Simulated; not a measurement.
## The V2NS2 MXene monolayer between two gates

How does the V2NS2 MXene monolayer take up charge from its gate?

Main program and level: unnamed code; plane-wave DFT, PBE-D3(BJ), built-in PAW.

## 1. Starting point

The cell holds 5 atoms: 2 S, 2 V and 1 N. Cell: a = 2.941 Å, b = 2.941 Å, c = 42.589 Å, α = 90.0°, β = 90.0°, γ = 120.0°. Vacuum lies along c.

## 2. Relaxing the slab

The starting cell is a guess, so the in-plane lattice and the atoms are relaxed first, with the slab cut off from its images along the normal.

input.yaml

```yaml
crystal:
  lattice:
    - [2.940652, 0.0, 0.0]
    - [-1.470326, 2.5466793357, 0.0]
    - [0.0, 0.0, 42.589237261]
  atoms:
    - { symbol: S, position: [0.3333333333, 0.6666666667, 0.4320340345] }
    - { symbol: V, position: [0.6666666667, 0.3333333333, 0.4727559588], spin: 2.0 }
    - { symbol: "N", position: [0.0, 0.0, 0.5] }
    - { symbol: V, position: [0.3333333333, 0.6666666667, 0.5272440412], spin: 2.0 }
    - { symbol: S, position: [0.6666666667, 0.3333333333, 0.5679659655] }
  periodic: [true, true, false]
magnetization:
  spin_polarized: true
kpoints:
  mp_grid: { grid: [12, 12, 1] }
hamiltonian:
  xc: pbe
  dispersion: d3bj
scf:
  occupations: { method: fermi_dirac, width: 0.05 }
  convergence: { dr2_threshold: 1.0e-09 }
relax:
  f_tol: 0.004
  max_steps: 90
  cell: {}
output:
  write_potential: true
  write_density: true
  volumetric_format: npy
```

Command:

```sh
dft run input.yaml --threads 4 --pin off --max-ram 12288MiB --backend cpu --events-out ev --progress --plain --runs-dir out
```

Numbers of over 12 decimals in the logs are rounded to 6 here.

Log:

```text
Warning: relax.cell: scf.convergence.dr2_threshold = 1e-9 eV is looser than the 2.00561561724e-10 eV advised for a relaxation that steers and ends on the stress (1e-10 eV for each atom of the cell: 5, times the square of relax.cell.stress_2d_tol = 0.05 N/m over 15.8 Å (the atoms' height at the walk's start and 5 Å past either face), 3.167e-2 GPa, over a crystal's default 0.05). What an SCF threshold leaves in a stress goes as its square root, and in the free energy as the threshold itself, and one threshold admits the most on a small cell: [figures from the program's tests cut] Set scf.convergence.dr2_threshold to 2.00561561724e-10 eV or tighter. [rest of the remark cut]
Engine: dft, aarch64-unknown-linux-gnu
Pseudopotentials: kind: paw
Pseudopotential: S, paw, valence charge 6, recommended cutoff 420 eV (normal), S.paw
Pseudopotential: V, paw, valence charge 13, recommended cutoff 420 eV (normal), V.paw
Pseudopotential: N, paw, valence charge 5, recommended cutoff 420 eV (normal), N.paw
Functional definition: PBE
  parameter kappa = 0.804
  parameter beta = 0.066725
  exchange = pbe_x(kappa = kappa, mu = beta*pi^2/3)
  correlation = pbe_c(beta = beta)
Crystal: 5 atoms, lattice volume = 318.946 Å³
Basis set: ecut = 420 eV, 6143 PW (Γ), exchange–correlation on 40×40×576 points (8 copies of the dense FFT grid, shifted against one another)
Bands: 29, of which v1, the nominal top of the filled ones, is band 22 counted from 1 (21 counted from 0)
Symmetry: 12 space group operations
Space group: P-3m1 (ITA 164), of the structure as read, at distance tolerance 6.8e-5 Å
Magnetic group: BNS 164.85 (UNI 1315), of the structure as read, at distance tolerance 6.8e-5 Å
k-points: 19 of 144
Non-local potential: S, projectors of the file, l = 0: 2, l = 1: 2, l = 2: 2
Non-local potential: V, projectors of the file, l = 0: 3, l = 1: 2, l = 2: 3, l = 3: 1
Non-local potential: N, projectors of the file, l = 0: 2, l = 1: 2, l = 2: 1
PAW form: soft (Blöchl's): semilocal exchange-correlation on the pseudo side does not see the compensation charge
PAW one-centre angular grid: S, 110 points (default); XC on 64 Gauss nodes
PAW one-centre angular grid: V, 590 points (default); XC on 64 Gauss nodes
PAW one-centre angular grid: N, 110 points (default); XC on 64 Gauss nodes
Initial density: superposition of atomic densities (neutral atoms: chi_scale 0, normalization atom)
Starting moments: Σ|m| = 4 μB on 2 of 5 sites
Initial wavefunctions: pseudopotential atomic-orbital guess
Functional: x = pbe(κ = 0.804, μ = 0.219515), c = pbe(β = 0.066725)
SCF iter   1: F=—  HF=-8021.091261 eV  |F-HF|=—  |Δ(HF+E_count)|=         —  Δρ=3.85e-2 (↑3.85e-2 ↓2.46e-2)  dr2=1.32e1  dr2_m=1.02e0  M=1.909 μB ∫|m|=2.693 μB  β_m=0.30  ethr=3.10e-3  ⟨swp⟩=16.5  Hψ=9212  notcnv=0
Mixer restart at iter 1: flushing history
preconditioner: auto → LDOS  [metal: Δε(μ)=0.018 eV  Ē_g=9.091 eV  σ=0.050 eV  W_gap=0.09  n_scr=26 (ndim 8)  ℏωp=10.8 eV  f_vac=0.770  D(μ)=4.29/eV (n_scr^D=20)]
spin=Collinear: LDOS preconditioning applied to the charge; magnetization (m = ρ↑ − ρ↓) channel mixes plain (no charge-response kernel on spin).
SCF iter   2: F=—  HF=-8019.681076 eV  |F-HF|=—  |Δ(HF+E_count)|=    1.41e0  Δρ=2.85e-2 (↑2.85e-2 ↓1.81e-2)  dr2=6.64e0  dr2_m=6.11e-1  M=1.711 μB ∫|m|=2.567 μB  β_m=0.60  ethr=3.10e-3  ⟨swp⟩=3.2  Hψ=2207  notcnv=0  defer=37
SCF iter   3: F=—  HF=-8018.742401 eV  |F-HF|=—  |Δ(HF+E_count)|=   9.39e-1  Δρ=6.71e-3 (↑6.01e-3 ↓6.71e-3)  dr2=1.43e-1  dr2_m=8.82e-2  M=1.191 μB ∫|m|=1.953 μB  β_m=0.60  ethr=3.10e-3  ⟨swp⟩=4.0  Hψ=2895  notcnv=0  defer=33
SCF iter   4: F=—  HF=-8019.155983 eV  |F-HF|=—  |Δ(HF+E_count)|=         —  Δρ=1.53e-2 (↑1.47e-2 ↓1.53e-2)  dr2=1.64e-2  dr2_m=6.51e-1  M=0.261 μB ∫|m|=0.572 μB  β_m=1.00  ethr=3.32e-4  ⟨swp⟩=3.5  Hψ=2515  notcnv=0  defer=29  κ⁻¹=1.0e-2(r=2)
SCF iter   5: F=—  HF=-8019.016229 eV  |F-HF|=—  |Δ(HF+E_count)|=   1.40e-1  Δρ=3.17e-3 (↑2.76e-3 ↓3.17e-3)  dr2=1.34e-2  dr2_m=2.45e-2  M=0.122 μB ∫|m|=0.238 μB  β_m=0.60  ethr=1.16e-4  ⟨swp⟩=4.0  Hψ=2978  notcnv=0  defer=29
SCF iter   6: F=—  HF=-8019.014172 eV  |F-HF|=—  |Δ(HF+E_count)|=   2.06e-3  Δρ=1.93e-3 (↑1.42e-3 ↓1.93e-3)  dr2=3.68e-3  dr2_m=7.80e-3  M=0.074 μB ∫|m|=0.147 μB  β_m=0.80  ethr=3.12e-5  ⟨swp⟩=4.0  Hψ=2403  notcnv=0  defer=4
SCF iter   7: F=—  HF=-8019.014984 eV  |F-HF|=—  |Δ(HF+E_count)|=   8.12e-4  Δρ=4.17e-4 (↑3.74e-4 ↓4.17e-4)  dr2=2.51e-3  dr2_m=1.39e-4  M=0.011 μB ∫|m|=0.018 μB  β_m=0.72  ethr=8.56e-6  ⟨swp⟩=3.4  Hψ=2642  notcnv=0  defer=4
SCF iter   8: F=—  HF=-8019.014735 eV  |F-HF|=—  |Δ(HF+E_count)|=   2.50e-4  Δρ=1.23e-4 (↑9.31e-5 ↓1.23e-4)  dr2=1.54e-4  dr2_m=3.24e-6  M=0.002 μB ∫|m|=0.003 μB  β_m=0.76  ethr=5.84e-6  ⟨swp⟩=2.8  Hψ=1836  notcnv=0
SCF iter   9: F=—  HF=-8019.014746 eV  |F-HF|=—  |Δ(HF+E_count)|=   1.17e-5  Δρ=2.83e-5 (↑2.71e-5 ↓2.83e-5)  dr2=8.81e-6  dr2_m=9.42e-7  M=0.002 μB ∫|m|=0.002 μB  β_m=0.77  ethr=3.59e-7  ⟨swp⟩=3.3  Hψ=2348  notcnv=0
SCF iter  10: F=—  HF=-8019.014749 eV  |F-HF|=—  |Δ(HF+E_count)|=   2.80e-6  Δρ=1.06e-5 (↑1.06e-5 ↓1.01e-5)  dr2=2.16e-7  dr2_m=2.46e-7  M=0.001 μB ∫|m|=0.001 μB  β_m=0.83  ethr=2.05e-8  ⟨swp⟩=3.2  Hψ=2348  notcnv=0
SCF iter  11: F=—  HF=-8019.014750 eV  |F-HF|=—  |Δ(HF+E_count)|=   8.70e-7  Δρ=4.80e-6 (↑2.74e-6 ↓4.80e-6)  dr2=2.83e-8  dr2_m=3.48e-8  M=0.000 μB ∫|m|=0.000 μB  β_m=0.87  ethr=5.03e-10  ⟨swp⟩=3.6  Hψ=2696  notcnv=0
SCF iter  12: F=—  HF=-8019.014750 eV  |F-HF|=—  |Δ(HF+E_count)|=   8.27e-8  Δρ=1.01e-6 (↑1.01e-6 ↓8.37e-7)  dr2=2.09e-9  dr2_m=1.89e-9  M=0.000 μB ∫|m|=0.000 μB  β_m=0.90  ethr=6.58e-11  ⟨swp⟩=3.2  Hψ=2488  notcnv=0
SCF iter  13: F=—  HF=-8019.014750 eV  |F-HF|=—  |Δ(HF+E_count)|=   5.86e-9  Δρ=2.98e-7 (↑2.98e-7 ↓2.76e-7)  dr2=6.90e-10  dr2_m=1.37e-10  M=-0.000 μB ∫|m|=0.000 μB  β_m=0.84  ethr=4.86e-12  ⟨swp⟩=3.7  Hψ=2630  notcnv=0
SCF iter  14: F=-8019.014750 eV  HF=-8019.014750 eV  |F-HF|=1.74e-9  |Δ(HF+E_count)|=  3.41e-10  Δρ=8.60e-8 (↑8.60e-8 ↓6.90e-8)  dr2=4.10e-11  dr2_m=4.15e-12  M=-0.000 μB ∫|m|=0.000 μB  ethr=1.60e-12  ⟨swp⟩=8.5  Hψ=8243  notcnv=0
WARN: the starting moments were not kept: the SCF closed with an absolute magnetisation of 5.8e-6 μB, where they sum to 4 μB in size (2 sites). That is at most 0.1 of that sum. Measured as dr2_m measures the in/out step, that magnetisation stands 5.9e-12 eV from none, at or under the dr2_threshold of 1.0e-9 eV: it is no larger than a step whose dr2_m would equal this threshold. The system may hold no moment; this SCF [...]
SCF 1 converged in 14 iterations: F = -8019.014750 eV  dr2 = 4.10e-11
[...]
relax step   5: F+E_penalty+E_count = -8019.47746239 eV  Δ(F+E_penalty+E_count) = +1.965e-5 eV  max|allowed force component| = 4.573e-3 eV/Å  Δτ_max = 0.0045 Å  P = -0.039 N/m  Ω = 340.222 Å³  energy of the carried Pulay correction = -4.959e-3 eV  fix = [c, alpha, beta]  reactions: c -0.000 N/m  (8 SCF iters, accepted)
[...]
relax step   6: F+E_penalty+E_count = -8019.47751031 eV  Δ(F+E_penalty+E_count) = -4.792e-5 eV  max|allowed force component| = 8.016e-4 eV/Å  Δτ_max = 0.0010 Å  P = +0.007 N/m  Ω = 340.052 Å³  energy of the carried Pulay correction = -4.920e-3 eV  fix = [c, alpha, beta]  reactions: c +0.000 N/m  (7 SCF iters, accepted)
[...]
relax step   7: F+E_penalty+E_count = -8019.48482231 eV  Δ(F+E_penalty+E_count) = -7.312e-3 eV  max|allowed force component| = 9.449e-4 eV/Å  Δτ_max = 0.0000 Å  P = +0.170 N/m  Ω = 340.052 Å³  fix = [c, alpha, beta]  reactions: c +0.000 N/m  stress off target by 1.70e-1 N/m on what of the cell is left free  SCF on the basis re-selected at this cell (its energy is not comparable with the rows above)  (6 SCF iters)
[...]
relax step   8: F+E_penalty+E_count = -8019.48477431 eV  Δ(F+E_penalty+E_count) = +4.801e-5 eV  max|allowed force component| = 1.974e-3 eV/Å  Δτ_max = 0.0013 Å  P = -0.005 N/m  Ω = 340.510 Å³  energy of the carried Pulay correction = -1.057e-4 eV  fix = [c, alpha, beta]  reactions: c -0.000 N/m  (8 SCF iters, accepted)
iter 1 solved again at ethr=1.07e-7 eV; its pass at ethr=3.10e-3 eV (dr2=4.59e-5 eV) is discarded
SCF iter   1: F=—  HF=-8019.484673 eV  |F-HF|=—  |Δ(HF+E_count)|=         —  Δρ=4.31e-6 (↑4.31e-6 ↓4.31e-6)  dr2=2.05e-8  dr2_m=3.09e-12  M=-0.000 μB ∫|m|=0.000 μB  β_m=0.65  ethr=1.07e-7  ⟨swp⟩=6.7  Hψ=14858  notcnv=0
preconditioner: auto → LDOS  [metal: Δε(μ)=0.020 eV  Ē_g=7.833 eV  σ=0.050 eV  W_gap=0.10  n_scr=22 (ndim 8)  ℏωp=10.5 eV  f_vac=0.788  D(μ)=2.85/eV (n_scr^D=16)]
spin=Collinear: LDOS preconditioning applied to the charge; magnetization (m = ρ↑ − ρ↓) channel mixes plain (no charge-response kernel on spin).
SCF iter   2: F=—  HF=-8019.484866 eV  |F-HF|=—  |Δ(HF+E_count)|=   1.93e-4  Δρ=1.57e-6 (↑1.57e-6 ↓1.57e-6)  dr2=1.03e-8  dr2_m=7.81e-13  M=-0.000 μB ∫|m|=0.000 μB  β_m=0.45  ethr=4.76e-11  ⟨swp⟩=5.0  Hψ=3684  notcnv=0
SCF iter   3: F=—  HF=-8019.484876 eV  |F-HF|=—  |Δ(HF+E_count)|=   9.58e-6  Δρ=1.08e-6 (↑1.08e-6 ↓1.07e-6)  dr2=1.67e-9  dr2_m=5.11e-13  M=-0.000 μB ∫|m|=0.000 μB  β_m=0.58  ethr=2.40e-11  ⟨swp⟩=3.3  Hψ=2000  notcnv=0
SCF iter   4: F=-8019.484892 eV  HF=-8019.484891 eV  |F-HF|=9.90e-7  |Δ(HF+E_count)|=   1.57e-5  Δρ=1.84e-7 (↑1.84e-7 ↓1.82e-7)  dr2=1.61e-10  dr2_m=8.81e-14  M=-0.000 μB ∫|m|=0.000 μB  ethr=2.33e-12  ⟨swp⟩=13.1  Hψ=9584  notcnv=0
the starting moments were not kept: the SCF closed with an absolute magnetisation of 9.3e-7 μB, where they sum to 4 μB in size (2 sites). That is at most 0.1 of that sum. Measured as dr2_m measures the in/out step, that magnetisation stands 2.6e-13 eV from none, at or under the dr2_threshold of 1.0e-9 eV: it is no larger than a step whose dr2_m would equal this threshold.
SCF 9 converged in 4 iterations: F = -8019.484892 eV  dr2 = 1.61e-10
relax step   9: F+E_penalty+E_count = -8019.48489220 eV  Δ(F+E_penalty+E_count) = -1.179e-4 eV  max|allowed force component| = 1.985e-3 eV/Å  Δτ_max = 0.0000 Å  P = -0.003 N/m  Ω = 340.510 Å³  fix = [c, alpha, beta]  reactions: c -0.000 N/m  stress off target by 2.98e-3 N/m on what of the cell is left free  SCF on the basis re-selected at this cell (its energy is not comparable with the rows above)  (4 SCF iters)
basis re-selected at this cell: Δ(F+E_penalty+E_count) = -1.179e-4 eV, ΔP = +0.002 N/m vs the last step (what re-selecting the basis moved, of the pressure what is left beyond the Pulay correction that the steps carried, after the strain that the cell walked since its last selection, with what the two solves' SCF thresholds leave and, on support functions, any second-order correction that the steps lacked; it is no m [...]
WARN: The output density's exchange-correlation potential varies sharply where the density is thin. Do not read a vacuum level from v_tot or v_xc, or from such a field of the output density. On a cell that repeats whose density bears no net charge and no dipole along the vacuum's axis use v_es (v_loc + v_h of the components); under efield.dipole_correction with no amplitude use v_es + v_field, which holds any externa [...]
SCF converged after 4 iterations
Magnetization: -0.0000 μB (21.5000 up, 21.5000 down)
Absolute magnetization: 0.0000 μB (∫|ρ↑−ρ↓|, with the PAW one-centre terms)
Spin contamination: 0.0000 ħ² per cell (⟨S²⟩ above its minimum at these occupations)
Per-site moments (μB) at R_I (Å): [(1.5880743715602946e-9, 0.973020), (-2.8092484380196327e-7, 0.841292), (8.286454518396886e-8, 0.841292), (-2.80924843793902e-7, 0.841292), (1.5880743619244043e-9, 0.973020)]
Free energy (F): -8019.484892 eV
Harris-Foulkes:  -8019.484891 eV  (|F-HF|=9.90e-7)
Internal energy: -8019.461984 eV  (E = F + TS)
E sigma→0 (E₀):  -8019.473438 eV
Entropy (-TS):   -0.022909 eV (-4.582 meV/atom)
Fermi energy:    -5.271625 eV
--- Per-component energies (eV) ---
  E_band       = -1122.547907
  E_kinetic    = 1022.451762
  E_local      = -185192.016013  (includes V_loc(G=0)·N_el)
  E_nonlocal   = 8.729556
  E_hartree    = 92023.358545
  E_xc         = -517.853739
  E_vxc        = -585.723361  (∫ρ·V_xc dr)
  E_paw        = -3552.180981  (= ΣΔE_a)
  E_vpaw       = -422.708915  (= ΣTr[D̂ρ^β])
  E_aug_tail   = 0.000642  (compensation charges beyond the density's cutoff)
  E_ewald      = 88189.870956
  E_disp       = -1.822711  (pairwise vdW)
  E_smearing   = -0.022909  (= −TS)
  E_closure    = -0.000000  (closes the sum)
  Σ components = -8019.484892   (vs F -8019.484892, Δ=0.00e0)
--- Forces (eV/Å), atoms counted from 1 ---
  atom   1  S      0.00000000     0.00000000     0.00023779
  atom   2  V      0.00000000    -0.00000000     0.00198464
  atom   3  N     -0.00000000    -0.00000000     0.00000000
  atom   4  V      0.00000000     0.00000000    -0.00198464
  atom   5  S      0.00000000    -0.00000000    -0.00023779
  max |Σ_I F_I| component: 2.95e-17 eV/Å
--- 2D stress c σ (N/m, compression-positive) ---
       -0.002982      -0.000000       0.000000
        0.000000      -0.002982      -0.000000
        0.000000      -0.000000      -0.000000
  P = ½ c Tr σ = -0.0030 N/m
--- Band table (eV; the first three rows and the last of 38) ---
  k-point 0 ↑: bands = [... 18 lower, -6.5037, -6.5037, -5.8409, -5.0612, -5.0612, -4.7421, -4.7421, -4.3331, ... 3 higher]
  k-point 1 ↑: bands = [... 18 lower, -6.7393, -6.6986, -6.0419, -5.0919, -5.0898, -4.7225, -4.5463, -4.0670, ... 3 higher]
  k-point 2 ↑: bands = [... 18 lower, -7.1403, -6.7888, -6.5390, -5.2484, -5.0702, -4.6159, -4.0845, -3.8826, ... 3 higher]
  k-point 18 ↓: bands = [... 18 lower, -8.6925, -8.6925, -5.3941, -5.3941, -5.2644, -4.0932, -4.0932, -3.7755, ... 3 higher]
  the weakly bound empty levels are not read free of the cell's end (no_gap_told)
--- Relaxed structure (7 steps of the walk, 7 accepted, 2 SCFs on fresh bases) ---
  F+E_penalty+E_count = -8019.48489220 eV   max|allowed force component| = 1.985e-3 eV/Å   (the final SCF, on the basis selected at the relaxed cell)
  cell:  # Å, volume = 340.5099 Å³
    - [3.038433, 0, 0]
    - [-1.519216, 2.631360, 0]
    - [0, 0, 42.589237261]
  atoms:
    - { symbol: S, position: [0.333333, 0.666667, 0.438547] }
    - { symbol: V, position: [0.666667, 0.333333, 0.475574] }
    - { symbol: N, position: [0, 0, 0.5] }
    - { symbol: V, position: [0.333333, 0.666667, 0.524426] }
    - { symbol: S, position: [0.666667, 0.333333, 0.561453] }
```

Elapsed: 57 s, on 4 threads of Arm Neoverse V2, shared host; peak memory 0.89 GiB; 3.7 min of CPU time.

Relaxation path:

| step | energy less that of the first step (eV) | largest force component (eV/Å) | volume (Å³) |
| --- | --- | --- | --- |
| 1 | 0.0000 | 1.5923 | 318.95 |
| 2 | -0.4115 | 0.3509 | 330.89 |
| 3 | -0.4472 | 0.2420 | 343.39 |
| 4 | -0.4627 | 0.0256 | 339.59 |
| 5 | -0.4627 | 0.0046 | 340.22 |
| 6 | -0.4628 | 0.0008 | 340.05 |
| 7* | -0.4701 | 0.0009 | 340.05 |
| 8 | -0.4700 | 0.0020 | 340.51 |
| 9* | -0.4701 | 0.0020 | 340.51 |

Relaxation steps marked * repeat the geometry before them on a plane-wave basis chosen anew for their cell, so energy and pressure can jump there.

Forces are held to the 12 operations that the run works with; a distortion that breaks them can't arise in this run.

| cell as run | before | after | change |
| --- | --- | --- | --- |
| a (Å) | 2.941 | 3.038 | +3.3 % |
| b (Å) | 2.941 | 3.038 | +3.3 % |

The atoms that moved most (Å, along periodic axes as changes of fractional coordinates times the final cell, across vacuum about the mean position):

| atom | dx | dy | dz | length |
| --- | --- | --- | --- | --- |
| S1 | 0.000 | 0.000 | 0.277 | 0.277 |
| S5 | 0.000 | 0.000 | -0.277 | 0.277 |
| V2 | 0.000 | 0.000 | 0.120 | 0.120 |
| V4 | 0.000 | 0.000 | -0.120 | 0.120 |

The relaxed structure:

```cif
data_structure
_symmetry_space_group_name_H-M 'P 1'
_symmetry_Int_Tables_number 1
_cell_length_a 3.0384
_cell_length_b 3.0384
_cell_length_c 42.5892
_cell_angle_alpha 90.000
_cell_angle_beta 90.000
_cell_angle_gamma 120.000
_cell_volume 340.51
loop_
_atom_site_label
_atom_site_type_symbol
_atom_site_fract_x
_atom_site_fract_y
_atom_site_fract_z
_atom_site_occupancy
S1 S 0.33333 0.66667 0.43855 1
V2 V 0.66667 0.33333 0.47557 1
N3 N 0.00000 0.00000 0.50000 1
V4 V 0.33333 0.66667 0.52443 1
S5 S 0.66667 0.33333 0.56145 1
```

This step gave:

```yaml
energy_at_zero_smearing: -8019.4734 eV
```

The lattice constant a goes from 2.941 to 3.038 Å.

(Part 1 of 3 ends here.)

[Logs are printed without paths, hosts, clocks, repeated set-up lines and the standing remarks that a program may print on its own settings, such as how far it seeks lower states.]

[Hosts, paths, dates, database ids (printed as entryN), source tags and the programs' standing remarks are cut or masked in the printed files.]

[Maps of the electrostatic potential energy from the program leave out the sawtooth potential of an applied field or a dipole correction, so their vacuum need not be flat; planar profiles and work functions include it.]
